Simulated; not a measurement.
**GaP monolayer: modes against uniaxial strain along a, the zigzag direction, with the width clamped**

Wanted: the shifts of the zone-centre modes of GaP monolayer with strain.

Main program and level: unnamed code; DFT LDA, scalar-relativistic, plane waves, PAW; PAW set soft_1.

**1. Starting point**

The cell holds 2 atoms: 1 Ga and 1 P. Cell: a = 3.900 Å, b = 3.900 Å, c = 24.600 Å, α = 90.0°, β = 90.0°, γ = 120.0°. Vacuum lies along c. The height across the vacuum is the one that the program set for its solve, not the one typed.

**2. Relaxation**

The cell and atoms are relaxed, since residual forces and stress would shift the frequencies. The program lengthens the typed cell of 20.0 Å along the normal to 24.6 Å, as its cut-off of the electrostatics needs, and moves no atom.

File input.yaml:

```yaml
crystal:
  lattice:
    - [3.9, 0.0, 0.0]
    - [-1.95, 3.3775, 0.0]
    - [0.0, 0.0, 20.0]
  atoms:
    - { symbol: Ga, position: [0.333333, 0.666667, 0.51] }
    - { symbol: P, position: [0.666667, 0.333333, 0.49] }
  periodic: [true, true, false]
kpoints:
  mp_grid: { grid: [9, 9, 1] }
hamiltonian:
  xc: lda
  pseudopotentials: { kind: paw, paw: { folder: soft_1 }, xc_functional: pbe }
scf:
  occupations: { method: gaussian, width: 0.02 }
output:
  forces: true
  stress: true
  eigenvalues: true
  write_density: true
  write_potential: true
  elf: true
  volumetric_format: npy
relax:
  adjacent_minimum: "off"
  f_tol: 0.005
  max_steps: 80
  cell: { stress_2d_tol: 0.02 }
```

Started as:

```sh
$ dft run input.yaml --threads 4 --pin off --max-ram 16384MiB --backend cpu --events-out ev --progress --plain --runs-dir out
```

Numbers of over 12 decimals in the logs are rounded to 6 here.

Log:

```text
Warning: crystal.periodic: the lattice vector that does not repeat stood 0.000° off the slab's normal, 20.000 Å along it as the deck builds it. The run solves the slab on a vector along the normal, 24.600 Å long, with every atom where it was (on the deck's vector they left 19.60 Å outside them, and the widest stretch free of ions among them is 0.40 Å). A fractional position that the run reports is one of the run's ce [...]
Warning: the atoms were moved onto the symmetric positions of the space group found under crystal.symmetry.tolerance 1.0e-5 (fractional; no operation is sought that the atoms, as they stand in a round, miss by more than twice it, and no atom is moved by as much as it), and the run uses the moved positions. Before a round's move an operation carried an atom to 3.90e-6 Å from where it should land, the largest such dist [...]
crystal.periodic: the lattice vector that does not repeat stood 0.000° off the slab's normal, 20.000 Å along it as the deck builds it. The run solves the slab on a vector along the normal, 24.600 Å long, with every atom where it was (on the deck's vector they left 19.60 Å outside them, and the widest stretch free of ions among them is 0.40 Å). A fractional position that the run reports is one of the run's cell, which [...]
Engine: dft, aarch64-unknown-linux-gnu
Pseudopotentials: kind: paw
Pseudopotential: Ga, paw, valence charge 13, recommended cutoff 420 eV (normal), soft_1/Ga.paw
Pseudopotential: P, paw, valence charge 5, recommended cutoff 420 eV (normal), soft_1/P.paw
Functional definition: SPW92
  exchange = slater_x
  correlation = pw_c
Crystal: 2 atoms, lattice volume = 324.037 Å³
Basis set: ecut = 420 eV, 6431 PW (Γ)
Bands: 13, of which v1, the nominal top of the filled ones, is band 9 counted from 1 (8 counted from 0)
Symmetry: 6 space group operations
Space group: P3m1 (ITA 156), of the structure as read, at distance tolerance 6.9e-5 Å
k-points: 12 of 81 (time reversal used)
Non-local potential: Ga, projectors of the file, l = 0: 2, l = 1: 2, l = 2: 3, l = 3: 1
Non-local potential: P, projectors of the file, l = 0: 2, l = 1: 2, l = 2: 1
PAW form: soft (Blöchl's): semilocal exchange-correlation on the pseudo side does not see the compensation charge
PAW frozen core: Ga, regenerated for the run's functional, and the local potential with it (the file was generated under x = pbe(κ = 0.804, μ = 0.219515), c = pbe(β = 0.066725))
PAW frozen core: P, regenerated for the run's functional, and the local potential with it (the file was generated under x = pbe(κ = 0.804, μ = 0.219515), c = pbe(β = 0.066725))
PAW one-centre angular grid: Ga, 590 points (default); XC on 64 Gauss nodes
PAW one-centre angular grid: P, 110 points (default); XC on 64 Gauss nodes
Initial density: superposition of atomic densities (neutral atoms: chi_scale 0, normalization atom)
Initial wavefunctions: pseudopotential atomic-orbital guess
Functional: x = slater, c = lda
SCF iter   1: F=—  HF=-4433.056602 eV  |F-HF|=—  |Δ(HF+E_count)|=         —  Δρ=1.71e-2  dr2=1.60e0  ethr=3.10e-3  ⟨swp⟩=12.1  Hψ=1561  notcnv=0
preconditioner: auto → none  [insulator: Δε(μ)=1.693 eV  Ē_g=14.449 eV  σ=0.020 eV  W_gap=1.00  n_scr=12 (ndim 8)  ℏωp=8.8 eV  f_vac=0.779  D(μ)=0.00/eV (n_scr^D=0)  ε∞_Penn≈1.4]
SCF iter   2: F=—  HF=-4432.766296 eV  |F-HF|=—  |Δ(HF+E_count)|=   2.90e-1  Δρ=9.51e-3  dr2=8.40e-1  ethr=3.10e-3  ⟨swp⟩=4.8  Hψ=533  notcnv=0
SCF iter   3: F=—  HF=-4432.634149 eV  |F-HF|=—  |Δ(HF+E_count)|=   1.32e-1  Δρ=5.07e-3  dr2=1.90e-1  ethr=3.10e-3  ⟨swp⟩=4.9  Hψ=614  notcnv=0
SCF iter   4: F=—  HF=-4432.599335 eV  |F-HF|=—  |Δ(HF+E_count)|=   3.48e-2  Δρ=2.35e-3  dr2=1.44e-2  ethr=1.06e-3  ⟨swp⟩=3.4  Hψ=305  notcnv=0
SCF iter   5: F=—  HF=-4432.596283 eV  |F-HF|=—  |Δ(HF+E_count)|=   3.05e-3  Δρ=7.16e-4  dr2=7.16e-4  ethr=8.02e-5  ⟨swp⟩=3.5  Hψ=374  notcnv=0  defer=2
SCF iter   6: F=—  HF=-4432.596396 eV  |F-HF|=—  |Δ(HF+E_count)|=   1.13e-4  Δρ=1.85e-4  dr2=5.37e-5  ethr=3.98e-6  ⟨swp⟩=3.4  Hψ=360  notcnv=0
SCF iter   7: F=—  HF=-4432.596403 eV  |F-HF|=—  |Δ(HF+E_count)|=   7.21e-6  Δρ=3.77e-5  dr2=1.44e-5  ethr=2.98e-7  ⟨swp⟩=2.8  Hψ=269  notcnv=0
SCF iter   8: F=—  HF=-4432.596400 eV  |F-HF|=—  |Δ(HF+E_count)|=   3.03e-6  Δρ=9.75e-6  dr2=7.74e-7  ethr=7.97e-8  ⟨swp⟩=2.0  Hψ=178  notcnv=0
SCF iter   9: F=-4432.596400 eV  HF=-4432.596400 eV  |F-HF|=5.39e-9  |Δ(HF+E_count)|=   8.83e-8  Δρ=1.54e-6  dr2=7.55e-9  ethr=5.56e-10  ⟨swp⟩=18.1  Hψ=1702  notcnv=0
SCF 1 converged in 9 iterations: F = -4432.596400 eV  dr2 = 7.55e-9
  greatest PAW one-centre occupation: 0.995 electrons in one spin orbital (limit 2), on the Ga atom at site 0 (counted from 0), in its partial waves of l = 2
relax step   1: F+E_penalty+E_count = -4432.59640011 eV  Δ(F+E_penalty+E_count) = +0.000e0 eV  max|allowed force component| = 1.707e-1 eV/Å  Δτ_max = 0.0000 Å  P = -1.987 N/m  Ω = 324.037 Å³  fix = [c, alpha, beta]  reactions: c -0.000 N/m  (9 SCF iters, dr2 threshold 1.00e-7 eV, accepted)
Crystal: 2 atoms, lattice volume = 317.061 Å³
Basis set: ecut = 420 eV, 6275 PW (Γ)
Initial density: handed on by an earlier stage of this run
Initial wavefunctions: those handed on with the density
iter 1 solved again at ethr=1.50e-5 eV; its pass at ethr=3.10e-3 eV (dr2=2.70e-3 eV) is discarded
SCF iter   1: F=—  HF=-4432.624643 eV  |F-HF|=—  |Δ(HF+E_count)|=         —  Δρ=6.79e-4  dr2=2.79e-3  ethr=1.50e-5  ⟨swp⟩=3.2  Hψ=1401  notcnv=0
preconditioner: auto → none  [insulator: Δε(μ)=1.694 eV  Ē_g=14.787 eV  σ=0.020 eV  W_gap=1.00  n_scr=12 (ndim 8)  ℏωp=8.8 eV  f_vac=0.796  D(μ)=0.00/eV (n_scr^D=0)  ε∞_Penn≈1.4]
SCF iter   2: F=—  HF=-4432.623713 eV  |F-HF|=—  |Δ(HF+E_count)|=   9.31e-4  Δρ=2.89e-4  dr2=6.32e-4  ethr=1.50e-5  ⟨swp⟩=3.2  Hψ=296  notcnv=0  defer=1
SCF iter   3: F=—  HF=-4432.623659 eV  |F-HF|=—  |Δ(HF+E_count)|=   5.40e-5  Δρ=1.55e-4  dr2=4.47e-4  ethr=3.51e-6  ⟨swp⟩=2.8  Hψ=291  notcnv=0
SCF iter   4: F=—  HF=-4432.623568 eV  |F-HF|=—  |Δ(HF+E_count)|=   9.01e-5  Δρ=6.25e-5  dr2=1.03e-5  ethr=2.48e-6  ⟨swp⟩=2.2  Hψ=203  notcnv=0
SCF iter   5: F=—  HF=-4432.623573 eV  |F-HF|=—  |Δ(HF+E_count)|=   4.29e-6  Δρ=2.16e-5  dr2=1.32e-6  ethr=5.72e-8  ⟨swp⟩=2.7  Hψ=283  notcnv=0
SCF iter   6: F=-4432.623572 eV  HF=-4432.623573 eV  |F-HF|=4.21e-8  |Δ(HF+E_count)|=   2.50e-7  Δρ=6.29e-6  dr2=9.33e-8  ethr=1.11e-9  ⟨swp⟩=18.2  Hψ=1643  notcnv=0
SCF 2 converged in 6 iterations: F = -4432.623572 eV  dr2 = 9.33e-8
relax step   2: F+E_penalty+E_count = -4432.62357246 eV  Δ(F+E_penalty+E_count) = -2.717e-2 eV  max|allowed force component| = 1.191e-1 eV/Å  Δτ_max = 0.0012 Å  P = -1.005 N/m  Ω = 317.061 Å³  energy of the carried Pulay correction = +1.020e-4 eV  fix = [c, alpha, beta]  reactions: c -0.000 N/m  (6 SCF iters, dr2 threshold 2.00e-7 eV, accepted)
Crystal: 2 atoms, lattice volume = 310.414 Å³
Basis set: ecut = 420 eV, 6083 PW (Γ)
iter 1 solved again at ethr=1.59e-5 eV; its pass at ethr=3.10e-3 eV (dr2=2.86e-3 eV) is discarded
SCF iter   1: F=—  HF=-4432.633741 eV  |F-HF|=—  |Δ(HF+E_count)|=         —  Δρ=7.81e-4  dr2=2.91e-3  ethr=1.59e-5  ⟨swp⟩=3.2  Hψ=1446  notcnv=0
preconditioner: auto → none  [insulator: Δε(μ)=1.933 eV  Ē_g=14.883 eV  σ=0.020 eV  W_gap=1.00  n_scr=12 (ndim 8)  ℏωp=8.9 eV  f_vac=0.797  D(μ)=0.00/eV (n_scr^D=0)  ε∞_Penn≈1.4]
SCF iter   2: F=—  HF=-4432.632715 eV  |F-HF|=—  |Δ(HF+E_count)|=   1.03e-3  Δρ=3.02e-4  dr2=3.80e-4  ethr=1.59e-5  ⟨swp⟩=3.1  Hψ=296  notcnv=0
SCF iter   3: F=—  HF=-4432.632692 eV  |F-HF|=—  |Δ(HF+E_count)|=   2.32e-5  Δρ=1.45e-4  dr2=2.91e-4  ethr=2.11e-6  ⟨swp⟩=2.6  Hψ=263  notcnv=0
SCF iter   4: F=—  HF=-4432.632643 eV  |F-HF|=—  |Δ(HF+E_count)|=   4.94e-5  Δρ=7.22e-5  dr2=2.56e-5  ethr=1.61e-6  ⟨swp⟩=2.3  Hψ=215  notcnv=0
SCF iter   5: F=—  HF=-4432.632644 eV  |F-HF|=—  |Δ(HF+E_count)|=   1.15e-6  Δρ=2.63e-5  dr2=1.32e-6  ethr=1.42e-7  ⟨swp⟩=3.0  Hψ=244  notcnv=0
SCF iter   6: F=-4432.632644 eV  HF=-4432.632644 eV  |F-HF|=3.45e-8  |Δ(HF+E_count)|=   2.88e-7  Δρ=3.95e-6  dr2=3.02e-8  ethr=1.11e-9  ⟨swp⟩=17.8  Hψ=1644  notcnv=0
SCF 3 converged in 6 iterations: F = -4432.632644 eV  dr2 = 3.02e-8
relax step   3: F+E_penalty+E_count = -4432.63264425 eV  Δ(F+E_penalty+E_count) = -9.072e-3 eV  max|allowed force component| = 3.248e-2 eV/Å  Δτ_max = 0.0095 Å  P = +0.144 N/m  Ω = 310.414 Å³  energy of the carried Pulay correction = +2.013e-4 eV  fix = [c, alpha, beta]  reactions: c +0.000 N/m  (6 SCF iters, dr2 threshold 2.00e-7 eV, accepted)
[...]
relax step   4: F+E_penalty+E_count = -4432.63280960 eV  Δ(F+E_penalty+E_count) = -1.654e-4 eV  max|allowed force component| = 2.926e-2 eV/Å  Δτ_max = 0.0373 Å  P = -0.046 N/m  Ω = 312.903 Å³  energy of the carried Pulay correction = +1.639e-4 eV  fix = [c, alpha, beta]  reactions: c -0.000 N/m  (6 SCF iters, dr2 threshold 6.60e-8 eV, accepted)
[...]
relax step   5: F+E_penalty+E_count = -4432.63346559 eV  Δ(F+E_penalty+E_count) = -6.560e-4 eV  max|allowed force component| = 1.257e-3 eV/Å  Δτ_max = 0.0182 Å  P = -0.008 N/m  Ω = 312.042 Å³  energy of the carried Pulay correction = +1.768e-4 eV  fix = [c, alpha, beta]  reactions: c -0.000 N/m  (6 SCF iters, dr2 threshold 5.35e-8 eV, accepted)
Initial wavefunctions: pseudopotential atomic-orbital guess (no wavefunctions were taken with the density)
iter 1 solved again at ethr=2.63e-6 eV; its pass at ethr=3.10e-3 eV (dr2=4.74e-4 eV) is discarded
SCF iter   1: F=—  HF=-4432.633294 eV  |F-HF|=—  |Δ(HF+E_count)|=         —  Δρ=1.32e-5  dr2=1.59e-7  ethr=2.63e-6  ⟨swp⟩=4.2  Hψ=2110  notcnv=0
eigensolver tolerance schedule: the retry pair's looser diagonalisation over-reported the residual by 2973.89 of it (diagonalisation noise at an unbounded share of the residual, at the tolerance the schedule requests for it); recorded, not acted on — ethr = c·dr2/N_el stays at c = 1.0e-1
preconditioner: auto → none  [insulator: Δε(μ)=1.834 eV  Ē_g=14.891 eV  σ=0.020 eV  W_gap=1.00  n_scr=12 (ndim 8)  ℏωp=8.9 eV  f_vac=0.799  D(μ)=0.00/eV (n_scr^D=0)  ε∞_Penn≈1.4]
SCF iter   2: F=—  HF=-4432.633299 eV  |F-HF|=—  |Δ(HF+E_count)|=   4.73e-6  Δρ=9.86e-6  dr2=1.26e-7  ethr=8.85e-10  ⟨swp⟩=5.6  Hψ=517  notcnv=0
SCF iter   3: F=—  HF=-4432.633299 eV  |F-HF|=—  |Δ(HF+E_count)|=   2.54e-8  Δρ=2.50e-6  dr2=3.80e-8  ethr=7.01e-10  ⟨swp⟩=2.0  Hψ=264  notcnv=0
SCF iter   4: F=—  HF=-4432.633299 eV  |F-HF|=—  |Δ(HF+E_count)|=   2.37e-8  Δρ=6.39e-7  dr2=4.91e-9  ethr=2.11e-10  ⟨swp⟩=2.8  Hψ=280  notcnv=0
SCF iter   5: F=—  HF=-4432.633299 eV  |F-HF|=—  |Δ(HF+E_count)|=   1.00e-9  Δρ=3.24e-7  dr2=6.78e-10  ethr=2.73e-11  ⟨swp⟩=2.9  Hψ=284  notcnv=0
SCF iter   6: F=—  HF=-4432.633299 eV  |F-HF|=—  |Δ(HF+E_count)|=  1.36e-10  Δρ=1.20e-7  dr2=2.50e-11  ethr=3.77e-12  ⟨swp⟩=2.8  Hψ=236  notcnv=0
SCF iter   7: F=-4432.633299 eV  HF=-4432.633299 eV  |F-HF|=1.36e-11  |Δ(HF+E_count)|=  9.09e-13  Δρ=2.43e-8  dr2=6.40e-13  ethr=1.00e-12  ⟨swp⟩=9.2  Hψ=1158  notcnv=0
SCF 6 converged in 7 iterations: F = -4432.633299 eV  dr2 = 6.40e-13
relax step   6: F+E_penalty+E_count = -4432.63329873 eV  Δ(F+E_penalty+E_count) = +1.669e-4 eV  max|allowed force component| = 1.332e-3 eV/Å  Δτ_max = 0.0000 Å  P = -0.009 N/m  Ω = 312.042 Å³  fix = [c, alpha, beta]  reactions: c -0.000 N/m  stress off target by 8.98e-3 N/m on what of the cell is left free  SCF on the basis re-selected at this cell (its energy is not comparable with the rows above)  (7 SCF iters)
basis re-selected at this cell: Δ(F+E_penalty+E_count) = +1.669e-4 eV, ΔP = -0.001 N/m vs the last step (what re-selecting the basis moved, of the pressure what is left beyond the Pulay correction that the steps carried, after the strain that the cell walked since its last selection, with what the two solves' SCF thresholds leave and, on support functions, any second-order correction that the steps lacked; it is no m [...]
WARN: The output density's exchange-correlation potential varies sharply where the density is thin. Do not read a vacuum level from v_tot or v_xc, or from such a field of the output density. On a cell that repeats whose density bears no net charge and no dipole along the vacuum's axis use v_es (v_loc + v_h of the components); under efield.dipole_correction with no amplitude use v_es + v_field, which holds any externa [...]
SCF converged after 7 iterations
Free energy (F): -4432.633299 eV
Harris-Foulkes:  -4432.633299 eV  (|F-HF|=1.36e-11)
Internal energy: -4432.633299 eV  (E = F + TS)
E sigma→0 (E₀):  -4432.633299 eV
Fermi energy:    -4.630634 eV
--- Per-component energies (eV) ---
  E_band       = -282.198432
  E_kinetic    = 180.230706
  E_local      = -14423.891357  (includes V_loc(G=0)·N_el)
  E_nonlocal   = -58.244399
  E_hartree    = 7276.108373
  E_xc         = -134.521545
  E_vxc        = -116.664664  (∫ρ·V_xc dr)
  E_paw        = -2443.440863  (= ΣΔE_a)
  E_vpaw       = -415.845218  (= ΣTr[D̂ρ^β])
  E_aug_tail   = -0.000218  (compensation charges beyond the density's cutoff)
  E_ewald      = 5169.280172
  E_core_change = 1.845833  (= ΣΔE_core)
  E_smearing   = -0.000000  (= −TS)
  E_closure    = 0.000000  (closes the sum)
  Σ components = -4432.633299   (vs F -4432.633299, Δ=0.00e0)
--- Forces (eV/Å), atoms counted from 1 ---
  atom   1  Ga     0.00000000     0.00000000     0.00122474
  atom   2  P      0.00000000     0.00000000    -0.00143864
  max |Σ_I F_I| component: 2.14e-4 eV/Å
--- 2D stress c σ (N/m, compression-positive) ---
       -0.008981       0.000000      -0.000000
        0.000000      -0.008981       0.000000
       -0.000000       0.000000      -0.000000
  P = ½ c Tr σ = -0.0090 N/m
--- Band table (eV; the first three rows and the last of 12) ---
  k-point 0: bands = [... 5 lower, -16.8265, -7.9780, -6.0371, -6.0371, -3.7139, -1.6550, -0.7398, -0.7398]
  k-point 1: bands = [... 5 lower, -16.6950, -7.9057, -7.1264, -6.2946, -2.8851, -1.5239 (-1.5239°), -0.7520, -0.2089]
  k-point 2: bands = [... 5 lower, -16.3074, -9.0735, -7.3307, -6.8231, -2.6747, -1.5075 (-1.5075°), -0.0722, 0.3867]
  k-point 11: bands = [... 5 lower, -14.5994, -12.0022, -9.4311, -5.5475, -3.4153, 0.1236, 0.7329, 2.0557]
  ° read free of the cell's end (the report's vacuum.weakly_bound_levels)
--- Relaxed structure (5 steps of the walk, 5 accepted, 1 SCFs on fresh bases) ---
  F+E_penalty+E_count = -4432.63329873 eV   max|allowed force component| = 1.332e-3 eV/Å   (the final SCF, on the basis selected at the relaxed cell)
  cell:  # Å, volume = 312.0419 Å³
    - [3.827133, 0, 0]
    - [-1.913567, 3.314394, 0]
    - [0, 0, 24.6]
  atoms:
    - { symbol: Ga, position: [0.333333, 0.666667, 0.413422] }
    - { symbol: P, position: [0.666667, 0.333333, 0.399586] }
```

The job ended after 9.4 s (4 threads of Arm Neoverse V2, shared host; peak memory 0.52 GiB; 34 s of CPU time).

Step by step:

| step | energy less that of the first step (eV) | largest force component (eV/Å) | volume (Å³) |
| --- | --- | --- | --- |
| 1 | 0.0000 | 0.1707 | 324.04 |
| 2 | -0.0272 | 0.1191 | 317.06 |
| 3 | -0.0362 | 0.0325 | 310.41 |
| 4 | -0.0364 | 0.0293 | 312.90 |
| 5 | -0.0371 | 0.0013 | 312.04 |
| 6* | -0.0369 | 0.0013 | 312.04 |

Relaxation steps marked * repeat the geometry before them on a plane-wave basis chosen anew for their cell, so energy and pressure can jump there.

The run keeps the 6 symmetry operations that it works with, so distortions that break them were not tested.

| cell as run | before | after | change |
| --- | --- | --- | --- |
| a (Å) | 3.900 | 3.827 | -1.9 % |
| b (Å) | 3.900 | 3.827 | -1.9 % |

The atoms that moved most (Å, along periodic axes as changes of fractional coordinates times the final cell, across vacuum about the mean position):

| atom | dx | dy | dz | length |
| --- | --- | --- | --- | --- |
| Ga1 | 0.000 | 0.000 | -0.030 | 0.030 |
| P2 | 0.000 | 0.000 | 0.030 | 0.030 |

The relaxed structure:

```
Ga P
1.0
     3.82713    0.00000    0.00000
    -1.91357    3.31439    0.00000
     0.00000    0.00000   24.60000
Ga P
1 1
Direct
  0.33333 0.66667 0.41342
  0.66667 0.33333 0.39959
```

This step gave:

```yaml
gap_on_the_k_mesh: 1.834 eV
area_per_atom: 6.342 Å²
```

Electrostatic potential energy in the ac plane at fractional y = 0.333, with atoms of P within 0.2 Å of it. With pseudopotentials it is smooth inside the atoms' cores, unlike the true potential.

Ten even steps from '_' (-13 eV) to '@' (0 eV), each cell a mean:
```
@@@@@@@@@@@@@@@@@@@@@@@@@@@@
@@@@@@@@@@@@@@@@@@@@@@@@@@@@
@@@@@@@@@@@@@@@@@@@@@@@@@@@@
@@@@@@@@@@@@@@@@@@@@@@@@@@@@
@@@@@@@@@@@@@@@@@@@@@@@@@@@@
@@@@@@@@@@@@@@@@@@@@@@@@@@@@
@@@@@@@@@@@@@@@@@@@@@@@@@@@@
@@@@@@@@@@@@@@@@@@@@@@@@@@@@
@@@@@@@@@@@@@@@@@@@@@@@@@@@@
@@@@@@@@@@@@@@@@@@@@@@@@@@@@
@@@@@@@@@@@@@@@@@@@@@@@@@@@@
@@@@@@@@@@@@@@@@@@@@@@@@@@@@
%%%%%%%%%%@@@@@@@@@@@@@@@@@@
**++++++****==--::..::::==++
++++++++++==..____________--
@@@@%%@@@@%%%%**++++++**##%%
@@@@@@@@@@@@@@@@@@@@@@@@@@@@
@@@@@@@@@@@@@@@@@@@@@@@@@@@@
@@@@@@@@@@@@@@@@@@@@@@@@@@@@
@@@@@@@@@@@@@@@@@@@@@@@@@@@@
@@@@@@@@@@@@@@@@@@@@@@@@@@@@
@@@@@@@@@@@@@@@@@@@@@@@@@@@@
@@@@@@@@@@@@@@@@@@@@@@@@@@@@
@@@@@@@@@@@@@@@@@@@@@@@@@@@@
```
Columns run along a (3.8 Å; values clipped at the 3rd and 97th percentile), rows up along c (24.6 Å). Atoms in or near the plane, at fractional coordinates: P at (0.67, 0.40).

Valence density in the ac plane at fractional y = 0.333, with atoms of P within 0.2 Å of it. It is the smooth field of the valence electrons, not physical close to the nuclei.

Values in e/Å³, 24 rows by 14 columns, each cell a mean:
```
0.00 0.00 0.00 0.00 0.00 0.00 0.00 0.00 0.00 0.00 0.00 0.00 0.00 0.00
0.00 0.00 0.00 0.00 0.00 0.00 0.00 0.00 0.00 0.00 0.00 0.00 0.00 0.00
0.00 0.00 0.00 0.00 0.00 0.00 0.00 0.00 0.00 0.00 0.00 0.00 0.00 0.00
0.00 0.00 0.00 0.00 0.00 0.00 0.00 0.00 0.00 0.00 0.00 0.00 0.00 0.00
0.00 0.00 0.00 0.00 0.00 0.00 0.00 0.00 0.00 0.00 0.00 0.00 0.00 0.00
0.00 0.00 0.00 0.00 0.00 0.00 0.00 0.00 0.00 0.00 0.00 0.00 0.00 0.00
0.00 0.00 0.00 0.00 0.00 0.00 0.00 0.00 0.00 0.00 0.00 0.00 0.00 0.00
0.00 0.00 0.00 0.00 0.00 0.00 0.00 0.00 0.00 0.00 0.00 0.00 0.00 0.00
0.00 0.00 0.00 0.00 0.00 0.00 0.00 0.00 0.00 0.00 0.00 0.00 0.00 0.00
0.00 0.00 0.00 0.00 0.00 0.00 0.00 0.00 0.00 0.00 0.00 0.00 0.00 0.00
0.00 0.00 0.00 0.00 0.00 0.00 0.00 0.00 0.00 0.00 0.00 0.00 0.00 0.00
0.00 0.00 0.00 0.00 0.00 0.00 0.00 0.00 0.00 0.00 0.00 0.00 0.00 0.00
0.03 0.03 0.03 0.03 0.03 0.03 0.04 0.04 0.05 0.05 0.05 0.05 0.04 0.03
0.19 0.17 0.16 0.17 0.18 0.24 0.31 0.42 0.45 0.44 0.44 0.43 0.35 0.26
0.25 0.20 0.17 0.18 0.23 0.35 0.52 0.66 0.52 0.36 0.43 0.62 0.60 0.42
0.06 0.04 0.03 0.04 0.05 0.08 0.12 0.19 0.25 0.28 0.27 0.21 0.14 0.09
0.00 0.00 0.00 0.00 0.00 0.01 0.01 0.01 0.01 0.01 0.01 0.01 0.01 0.01
0.00 0.00 0.00 0.00 0.00 0.00 0.00 0.00 0.00 0.00 0.00 0.00 0.00 0.00
0.00 0.00 0.00 0.00 0.00 0.00 0.00 0.00 0.00 0.00 0.00 0.00 0.00 0.00
0.00 0.00 0.00 0.00 0.00 0.00 0.00 0.00 0.00 0.00 0.00 0.00 0.00 0.00
0.00 0.00 0.00 0.00 0.00 0.00 0.00 0.00 0.00 0.00 0.00 0.00 0.00 0.00
0.00 0.00 0.00 0.00 0.00 0.00 0.00 0.00 0.00 0.00 0.00 0.00 0.00 0.00
0.00 0.00 0.00 0.00 0.00 0.00 0.00 0.00 0.00 0.00 0.00 0.00 0.00 0.00
0.00 0.00 0.00 0.00 0.00 0.00 0.00 0.00 0.00 0.00 0.00 0.00 0.00 0.00
```
Columns run along a (3.8 Å), rows up along c (24.6 Å). Atoms in or near the plane, at fractional coordinates: P at (0.67, 0.40).

(Part 1 of 3 ends here.)

[Logs are printed without paths, hosts, clocks, repeated set-up lines and the standing remarks that a program may print on its own settings, such as how far it seeks lower states.]

[Hosts, paths, dates, database ids (printed as entryN), source tags and the programs' standing remarks are cut or masked in the printed files.]
